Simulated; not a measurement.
# Calculated records

```
! title: ZrSeS monolayer, Janus: relaxing the cell for a phonon run
! method: DFT PBEsol, scalar-relativistic, plane waves, PAW
! program: unnamed code
! settings of one run: cutoff 420 eV, 12×12×1 k-mesh, fixed occupations
! cost: 5 runs, 31 s in all on 8 threads of Arm Neoverse V2, shared host (the runs of this entry)
! notes: Values taken over the cell’s volume include its vacuum. The program’s warnings: xc potential rough in thin density. The starting cell was built on a prototype and not taken from a measurement.
! space group after relaxation (within 0.01 Å): P3m1
! lattice constant a: 3.685 Å
! lattice constant b: 3.685 Å
! area per atom: 3.92 Å²
! gap on the k-mesh: 0.573 eV
CELL_PARAMETERS angstrom
3.68507 0.00000 0.00000
-1.84254 3.19137 0.00000
0.00000 0.00000 30.00000
ATOMIC_POSITIONS crystal
Zr 0.00000 0.00000 0.33493
S 0.33333 0.66667 0.38126
Se 0.66667 0.33333 0.28048
```

[Logs are printed without paths, hosts, clocks, repeated set-up lines and the standing remarks that a program may print on its own settings, such as how far it seeks lower states.]

[Hosts, paths, dates, database ids (printed as entryN), source tags and the programs' standing remarks are cut or masked in the printed files.]
